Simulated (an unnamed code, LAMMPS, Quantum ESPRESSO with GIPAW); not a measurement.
# 29Si and 27Al NMR of a model of silicon aluminium oxynitride glass, part 3 of 3

LAMMPS, the unnamed code and Quantum ESPRESSO with GIPAW; PBE.

So far. Step 3 (Electric field gradients): Valence density in the ac plane at fractional y = 0.046, with atoms of Si and Al and Ca and N within 0.2 Å of it. It is the smooth field of the valence electrons, not physical close to the nuclei.

## Step 5: Shieldings

Level of this step: DFT, PBE, plane-wave PAW (pslibrary 1.0.0 recipes), scalar-relativistic, GIPAW shieldings (Quantum ESPRESSO with GIPAW).

A weak, long-wave magnetic field induces currents, and the field that they make at each nucleus is its shielding.

The input, nmr.in:

```
&inputgipaw
  job = 'nmr'
  prefix = 'x'
  tmp_dir = './tmp/'
  restart_mode = 'from_scratch'
  verbosity = 'low'
  q_gipaw = 0.01
  spline_ps = .true.
  conv_threshold = 1.0d-12
  use_nmr_macroscopic_shape = .false.
  pawproj(1) = .true.
  pawproj(2) = .true.
  pawproj(3) = .true.
  pawproj(4) = .true.
  pawproj(5) = .true.
/
```

Launch:

```console
mpirun -np 4 gipaw.x -in nmr.in > nmr.out
```

The log of the run:

```text
[banner, memory and clock lines left out]
[a note of our patched build left out]

     Parallelizing q-star over 1 images

     IMPORTANT: XC functional enforced from input :
     Exchange-correlation= PBE
                           (   1   4   3   4   0   0   0)
     Any further DFT definition will be discarded
     Please, verify this is what you really want

     Check: negative core charge=   -0.000004
[...]
projs nearly linearly dependent: l=0  n1,n2= 1, 2  s=  0.99170024
[...]
alpha_pv=     78.1027 eV

     spline_ps is .false., expect some extrapolation errors

     q-space interpolation up to    60.00 Rydberg

     GIPAW job: nmr
     NMR macroscopic correction: no
[...]
Computing the magnetic susceptibility     isolve=0    ethr=  0.1000E-11
     Starting from scratch
     k-point #    1 of     4      pool #  1
[...]
End of magnetic susceptibility calculation

     f-sum rule (1st term):
          -163.0119         -0.0210         -0.0117
            -0.0226       -163.0581          0.0116
            -0.0120          0.0120       -163.0376

     f-sum rule (2nd term):
            -3.4427          0.0151          0.0098
             0.0176         -3.4463         -0.0145
             0.0102         -0.0149         -3.4370

     f-sum rule (should be  -166.5235):
          -166.4546         -0.0059         -0.0019
            -0.0050       -166.5044         -0.0030
            -0.0018         -0.0029       -166.4747

[... susceptibilities left out ...]
     Contributions to the NMR chemical shifts: -------------------------------

     Macroscopic shape contribution in ppm:                    0.00
             0.0000          0.0000          0.0000
             0.0000          0.0000          0.0000
             0.0000          0.0000          0.0000

     Core contribution in ppm:

     Atom  1  Si  pos: (  0.972319  0.652198  0.217820)  core sigma:         837.79
     Atom  2  Si  pos: (  0.286214  0.145686  0.281396)  core sigma:         837.79
     Atom  3  Si  pos: (  0.035914  0.199293  0.956123)  core sigma:         837.79
     Atom  4  Si  pos: (  0.322788  0.746066  0.428992)  core sigma:         837.79
     Atom  5  Si  pos: (  0.686834  0.048975  0.829720)  core sigma:         837.79
[...]
Atom  9  Si  pos: (  0.750146  0.483293  0.902567)  core sigma:         837.79
     Atom 10  Al  pos: (  0.032408  0.816627  0.820893)  core sigma:         766.76
     Atom 11  Al  pos: (  0.295904  0.047183  0.677604)  core sigma:         766.76
     Atom 12  Ca  pos: (  0.010977  0.367243  0.580894)  core sigma:        1265.05
     Atom 13  Ca  pos: (  0.754677  0.033649  0.267753)  core sigma:        1265.05
     Atom 14  O   pos: (  0.273944  0.209395  0.497433)  core sigma:         271.07
     Atom 15  O   pos: (  0.347636  0.944235  0.310217)  core sigma:         271.07
     Atom 16  O   pos: (  0.710690  0.928134  0.990706)  core sigma:         271.07
     Atom 17  O   pos: (  0.187133  0.373368  0.893848)  core sigma:         271.07
     Atom 18  O   pos: (  0.525904  0.503987  0.873271)  core sigma:         271.07
[...]
Atom 24  O   pos: (  0.872137  0.784964  0.383885)  core sigma:         271.07
     Atom 25  N   pos: (  0.534888  0.631256  0.436545)  core sigma:         235.78
     Atom 26  N   pos: (  0.822940  0.254707  0.867781)  core sigma:         235.78
     Atom 27  N   pos: (  0.069423  0.043592  0.783313)  core sigma:         235.78
     Atom 28  N   pos: (  0.787444  0.524542  0.138843)  core sigma:         235.78
     Atom 29  N   pos: (  0.849159  0.620193  0.726251)  core sigma:         235.78
     Atom 30  N   pos: (  0.467118  0.129039  0.836240)  core sigma:         235.78
     Atom 31  N   pos: (  0.077455  0.154989  0.181037)  core sigma:         235.78
     Atom 32  N   pos: (  0.453849  0.300406  0.182685)  core sigma:         235.78

[...]
Atom  8  Si  pos: (  0.405652  0.326849  0.945762)  Total sigma:         380.81
[...]
Si      8    anisotropy:     37.10    eta:    0.6152
[...]
Atom  9  Si  pos: (  0.750146  0.483293  0.902567)  Total sigma:         377.50
[...]
Si      9    anisotropy:     27.55    eta:    0.8407
[...]
Atom 10  Al  pos: (  0.032408  0.816627  0.820893)  Total sigma:         471.46
[...]
Al     10    anisotropy:    -86.01    eta:    0.7083
[...]
Atom 11  Al  pos: (  0.295904  0.047183  0.677604)  Total sigma:         460.63
[...]
Al     11    anisotropy:     46.44    eta:    0.5373
[...]
Atom 12  Ca  pos: (  0.010977  0.367243  0.580894)  Total sigma:        1067.28
[...]
Ca     12    anisotropy:    105.51    eta:    0.4896
[...]
Atom 13  Ca  pos: (  0.754677  0.033649  0.267753)  Total sigma:        1040.99
[...]
Ca     13    anisotropy:    134.13    eta:    0.5643
[...]
Atom 14  O   pos: (  0.273944  0.209395  0.497433)  Total sigma:         139.67
[...]
O      14    anisotropy:     52.05    eta:    0.3681
[...]
Atom 15  O   pos: (  0.347636  0.944235  0.310217)  Total sigma:         141.18
[...]
O      15    anisotropy:     70.64    eta:    0.3443
[...]
Atom 16  O   pos: (  0.710690  0.928134  0.990706)  Total sigma:          48.22
[...]
O      16    anisotropy:    117.89    eta:    0.1891
[...]
Atom 17  O   pos: (  0.187133  0.373368  0.893848)  Total sigma:         143.46
[...]
O      17    anisotropy:     33.25    eta:    0.8430
[...]
Atom 18  O   pos: (  0.525904  0.503987  0.873271)  Total sigma:         168.27
[...]
O      18    anisotropy:     35.11    eta:    0.2327
[...]
Atom 19  O   pos: (  0.251014  0.812620  0.638537)  Total sigma:         164.98
[...]
O      19    anisotropy:     64.57    eta:    0.3651
[...]
Atom 20  O   pos: (  0.085041  0.759380  0.046882)  Total sigma:         170.42
[...]
O      20    anisotropy:     41.20    eta:    0.3951
[...]
Atom 21  O   pos: (  0.151295  0.607173  0.356187)  Total sigma:         154.24
[...]
O      21    anisotropy:    -30.06    eta:    0.7907
[...]
Atom 22  O   pos: (  0.738112  0.307375  0.434083)  Total sigma:          38.66
[...]
O      22    anisotropy:     82.59    eta:    0.5084
[...]
Atom 23  O   pos: (  0.656813  0.947092  0.620471)  Total sigma:         149.34
[...]
O      23    anisotropy:    -19.41    eta:    0.8256
[...]
Atom 24  O   pos: (  0.872137  0.784964  0.383885)  Total sigma:         114.50
[...]
O      24    anisotropy:     48.12    eta:    0.9699
[...]
Atom 25  N   pos: (  0.534888  0.631256  0.436545)  Total sigma:         141.07
[...]
N      25    anisotropy:    -17.09    eta:    0.8584
[...]
Atom 26  N   pos: (  0.822940  0.254707  0.867781)  Total sigma:          97.26
[...]
N      26    anisotropy:    -41.52    eta:    0.5180
[...]
Atom 27  N   pos: (  0.069423  0.043592  0.783313)  Total sigma:         127.87
[...]
N      27    anisotropy:     23.63    eta:    0.9032
[...]
Atom 28  N   pos: (  0.787444  0.524542  0.138843)  Total sigma:         117.47
[...]
N      28    anisotropy:     22.95    eta:    0.9921
[...]
Atom 29  N   pos: (  0.849159  0.620193  0.726251)  Total sigma:         145.56
[...]
N      29    anisotropy:     14.10    eta:    0.7711
[...]
Atom 30  N   pos: (  0.467118  0.129039  0.836240)  Total sigma:         142.43
[...]
N      30    anisotropy:    -26.40    eta:    0.5473
[...]
Atom 31  N   pos: (  0.077455  0.154989  0.181037)  Total sigma:         116.20
[...]
N      31    anisotropy:     53.70    eta:    0.6448
[...]
Atom 32  N   pos: (  0.453849  0.300406  0.182685)  Total sigma:         132.70
[...]
N      32    anisotropy:    -15.52    eta:    0.7094
[...]
```

This build of gipaw.x prints that it isn't audited and that its numbers are no references by themselves.

The f-sum rule, a check on cutoff and mesh, is missed by at most 0.069 electrons on its diagonal, or 0.002 an atom.

## Step 6: Sites, surroundings and shifts

A spectrum shows classes of sites and no single atoms, so each atom is labelled by its neighbours.

The shieldings hold no macroscopic shape term. Neighbours count within bond cut-offs, each next neighbour once, also across a shared edge; Qn counts bridges to any network cation, and angles are those at anions between two network cations; modifiers count anions within a fixed reach (Li 2.6, Na and Ca 3.0, Sr 3.2, Ba 3.4, K 3.45 Å to O), and bonds to H stay out of an anion's mean; (×n) marks like atoms. Qn is a tetrahedron with n bridging anions; a number in brackets is a coordination number. C_Q is for 27Al, 17O, 14N and 43Ca.

```csv
atom,surroundings,further,mean bond (Å),bridge angle (°),σ_iso (ppm),span (ppm),C_Q (MHz),η_Q
Si1,SiNO3,"next 1 Al, 4 Si (an anion bridges three)",1.684,131,397.7,81.4,-,-
Si2,SiN2O2,"next 1 Al, 4 Si (an anion bridges three)",1.714,129,391.5,117.0,-,-
Si3,SiN3O,"next 2 Al, 4 Si (an anion bridges three)",1.723,119,374.3,130.2,-,-
Si4,SiNO3,"next 2 Al, 4 Si (an anion bridges three)",1.696,132,400.9,42.7,-,-
Si5,SiN2O2,"next 1 Al, 4 Si (an anion bridges three)",1.709,134,393.3,119.5,-,-
Si6,SiN3O,next 6 Si (an anion bridges three),1.749,-,380.4,63.0,-,-
Si7,SiN2O2,"next 1 Al, 5 Si (an anion bridges three)",1.722,133,382.2,80.6,-,-
Si8,SiN2O2,"next 1 Al, 5 Si (an anion bridges three)",1.688,114,380.8,44.7,-,-
Si9,SiN3O,"next 1 Al, 6 Si (an anion bridges three)",1.731,114,377.5,35.3,-,-
Al10,Al[4],"N2O2; next 1 Al, 5 Si (an anion bridges three) (a shared edge)",1.865,137,471.5,106.3,20.9,0.56
Al11,Al[4],"N2O2; next 1 Al, 5 Si (an anion bridges three) (a shared edge)",1.802,121,460.6,54.8,10.72,0.82
Ca12,Ca[7],N3O4,2.529,-,1067,123,4.80,0.48
Ca13,Ca[7],N2O5,2.556,-,1041,159,5.95,0.13
O14,bridging Al-O-Si,near 1 Ca,1.697,121,139.7,58.4,-2.93,0.84
O15,bridging Si-O-Si,near 1 Ca,1.714,143,141.2,78.7,-6.44,0.31
O16,non-bridging Si-O,near 1 Ca,1.598,-,48.2,125.3,-2.79,0.22
O17,bridging Si-O-Si,near 1 Ca,1.694,113,143.5,42.6,4.07,0.90
O18,bridging Si-O-Si,-,1.640,114,168.3,37.8,4.09,0.95
O19,O on 3 (AlAlSi),-,1.860,-,165.0,72.4,4.23,0.98
O20,bridging Al-O-Si,-,1.664,137,170.4,46.6,-4.95,0.04
O21,bridging Si-O-Si,near 1 Ca,1.697,122,154.2,38.0,-5.91,0.80
O22,non-bridging Si-O,near 2 Ca,1.617,-,38.7,96.6,-3.12,0.62
O23,bridging Si-O-Si,near 1 Ca,1.702,134,149.3,24.7,-5.78,0.33
O24,bridging Si-O-Si,near 1 Ca,1.702,133,114.5,63.7,-5.75,0.66
N25,N on 3 (SiSiSi),-,1.777,-,141.1,22.0,-3.05,0.13
N26,N on 3 (SiSiSi),near 1 Ca,1.779,-,97.3,48.7,-1.92,0.34
N27,N on 3 (AlAlSi),near 1 Ca,1.767,-,127.9,30.7,0.88,0.49
N28,N on 3 (SiSiSi),-,1.761,-,117.5,30.5,-2.91,0.06
N29,N on 3 (AlSiSi),near 1 Ca,1.796,-,145.6,17.7,-1.85,0.98
N30,N on 3 (AlSiSi),-,1.726,-,142.4,31.2,-1.56,1.00
N31,bridging Si-N-Si,near 1 Ca,1.683,125,116.2,65.2,-1.87,0.83
N32,N on 3 (SiSiSi),near 1 Ca,1.778,-,132.7,19.2,-2.27,0.59
```

Gathered by surroundings (P_Q = |C_Q| (1 + η²/3)^½):

```csv
nucleus,surroundings,atoms,scale,mean (ppm),range (ppm),mean P_Q (MHz)
29Si,SiN3O,3,σ_iso,377.4,374.3 to 380.4,-
29Si,SiN2O2,4,σ_iso,387.0,380.8 to 393.3,-
29Si,SiNO3,2,σ_iso,399.3,397.7 to 400.9,-
27Al,Al[4],2,σ_iso,466.0,460.6 to 471.5,16.92
17O,non-bridging Si-O,2,σ_iso,43.4,38.7 to 48.2,3.06
17O,bridging Si-O-Si,6,σ_iso,145.2,114.5 to 168.3,5.72
17O,bridging Al-O-Si,2,σ_iso,155.0,139.7 to 170.4,4.10
17O,O on 3 (AlAlSi),1,σ_iso,165.0,-,4.85
15N,bridging Si-N-Si,1,σ_iso,116.2,-,-
15N,N on 3 (SiSiSi),4,σ_iso,122.1,97.3 to 141.1,-
15N,N on 3 (AlAlSi),1,σ_iso,127.9,-,-
15N,N on 3 (AlSiSi),2,σ_iso,144.0,142.4 to 145.6,-
43Ca,Ca[7],2,σ_iso,1054,1041 to 1067,5.48
```

## Step 7: Outcome

```
non-bridging anions per network cation : 0.18
29Si, SiN3O                            : 3 atoms, mean σ_iso 377.4 ppm
29Si, SiN2O2                           : 4 atoms, mean σ_iso 387.0 ppm
29Si, SiNO3                            : 2 atoms, mean σ_iso 399.3 ppm
27Al, Al with 4 neighbours             : 2 atoms, mean σ_iso 466.0 ppm, mean P_Q 16.92 MHz
17O, non-bridging Si-O                 : 2 atoms, mean σ_iso 43.4 ppm, mean P_Q 3.06 MHz
17O, bridging Si-O-Si                  : 6 atoms, mean σ_iso 145.2 ppm, mean P_Q 5.72 MHz
17O, bridging Al-O-Si                  : 2 atoms, mean σ_iso 155.0 ppm, mean P_Q 4.10 MHz
17O, O on 3 (AlAlSi)                   : 1 atom, mean σ_iso 165.0 ppm, mean P_Q 4.85 MHz
15N, bridging Si-N-Si                  : 1 atom, mean σ_iso 116.2 ppm
15N, N on 3 (SiSiSi)                   : 4 atoms, mean σ_iso 122.1 ppm
15N, N on 3 (AlAlSi)                   : 1 atom, mean σ_iso 127.9 ppm
15N, N on 3 (AlSiSi)                   : 2 atoms, mean σ_iso 144.0 ppm
43Ca, Ca with 7 neighbours             : 2 atoms, mean σ_iso 1054 ppm, mean P_Q 5.48 MHz
```

In words: The 32 atoms fall into 13 classes of surroundings; 29Si covers σ_iso 374.3 to 400.9 ppm over SiN3O, SiN2O2 and SiNO3. Non-bridging oxygens have smaller couplings than bridging ones (mean P_Q 3.1 against 5.3 MHz), as their bonds to the modifiers are more ionic. Al-O-Si bridges have a mean P_Q of 4.1 MHz and Si-O-Si bridges 5.7 MHz, the drop that parts them in ¹⁷O MQMAS. The cell grew by 1.2 % in volume. A cell this small, quenched at 20 K/ps, samples local units but gives no reliable shares of them. Strain and the lack of motion tend to raise the couplings of tetrahedral and modifier sites above measured ones. In tests on four oxide crystals this set-up gave field gradients 4 to 9 % above those of a second PAW code at oxygen, and 6 % below at Al in corundum. Semilocal functionals place the empty d states of Ca too low, which deshields neighbouring O and F too much. The k mesh (2×2×2, shifted) is coarse and was not converged for this cell.

[Banner, clock, file and message-heading lines were taken out of the pw.x and gipaw.x logs.]

[Logs are printed without paths, hosts, clocks, repeated set-up lines and the standing remarks that a program may print on its own settings, such as how far it seeks lower states.]

[Hosts, paths, dates, database ids (printed as entryN), source tags and the programs' standing remarks are cut or masked in the printed files.]

[Where a shifted k mesh is named, it is that of the shielding runs; field gradients and relaxations by the unnamed code can have run on the unshifted mesh.]

[This study's Quantum ESPRESSO runs used a patched development version (8.0dev).]
